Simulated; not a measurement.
# Mg/GaN/TaN: predicting the conductance of a thicker barrier

Set-up. Plane waves with PAW datasets, PBE. Interfaces are relaxed in a short slab (with D3(BJ) where the barrier is layered), set between ideal electrode layers that go on as semi-infinite leads, and the zero-bias conductance G at 300 K comes from T(E) on a typed mesh. The error is the largest of the program's estimates from energy step, mesh, the leads' potential steps and neutrality; its separate bound for narrow resonances between the energies solved isn't counted and can be far larger. The lower electrode is Mg (hcp 0001), the upper TaN (rock salt 111) and the barrier GaN (wurtzite 0001), on a net of side 3.19 Å; d is the distance between the electrodes' last planes.

The runs shown:

```tsv
planes in the barrier	d (Å)	G (S/m²)	error (%)	lead step (meV)
4	7.36	1.13e14	22	31
8	12.64	1.41e13	9	30
12	17.91	3.88e12	19	30
```

**Question.** A further run has 16 planes, d = 23.19 Å. Fit G ∝ exp(−βd) to the rows shown and predict its conductance.

A: Take y = ln G: 32.36, 30.28 and 28.99. The means are d = 12.64 Å and y = 30.54; Σ(Δd Δy) = −17.79 and Σ(Δd)² = 55.65, so the slope is −0.320 Å⁻¹ (β = 0.320 Å⁻¹). At d = 23.19 Å, y = 30.54 − 0.320 × 10.55 = 27.17, or G = 6.28e11 S/m².

What the calculation gave: The run gave 1.50e12 S/m², with an error estimate of 25 % and a lead step of 30 meV. The prediction is 0.42 times that, too low by a factor of 2.4. Step by step the slopes are 0.39, 0.24 and 0.18 Å⁻¹, falling with thickness. How much of this is a real bend and how much error of the rows wasn't traced.

**Limits.** The interfaces are ideal, one cell wide, strained to a common net and relaxed from one registry with their symmetry kept. PBE's gaps are too small, so true decay constants are likely larger where the Fermi level lies deep in a gap. No spin-orbit coupling, phonons, disorder or image charges enter. The rows shown are chosen by tests on error estimates (under 100 to 120 %), lead steps (under 150 meV, though the program warns over 25), intact interfaces and, for fits, a steady trend in the rows shown; the data set holds 414 series of this kind, and not all pass.

Wall times in the study that this comes from, which may hold more runs than are used here (PBE, cutoff 420 eV), all on 4 threads of Arm Neoverse V2, shared host:

| run | formula | atoms | k-mesh | wall time |
| --- | --- | --- | --- | --- |
| cell relaxation | Mg | 2 | 12×12×6 | 2 s |
| cell relaxation | TaN | 6 | 12×12×4 | 11 s |
| relaxation of atoms | Mg2TaGa2N3 | 16 | 8×8×1 | 35 s |
| SCF and transmission | Mg11Ta8Ga2N9 | 30 | 12×12×1 | 3.1 min |
| SCF and transmission | Mg11Ta8Ga4N11 | 34 | 12×12×1 | 3.4 min |
| SCF and transmission | Mg11Ta8Ga6N13 | 38 | 12×12×1 | 4.8 min |
| SCF and transmission | Mg11Ta8Ga8N15 | 42 | 12×12×1 | 5.5 min |

[Logs are printed without paths, hosts, clocks, repeated set-up lines and the standing remarks that a program may print on its own settings, such as how far it seeks lower states.]
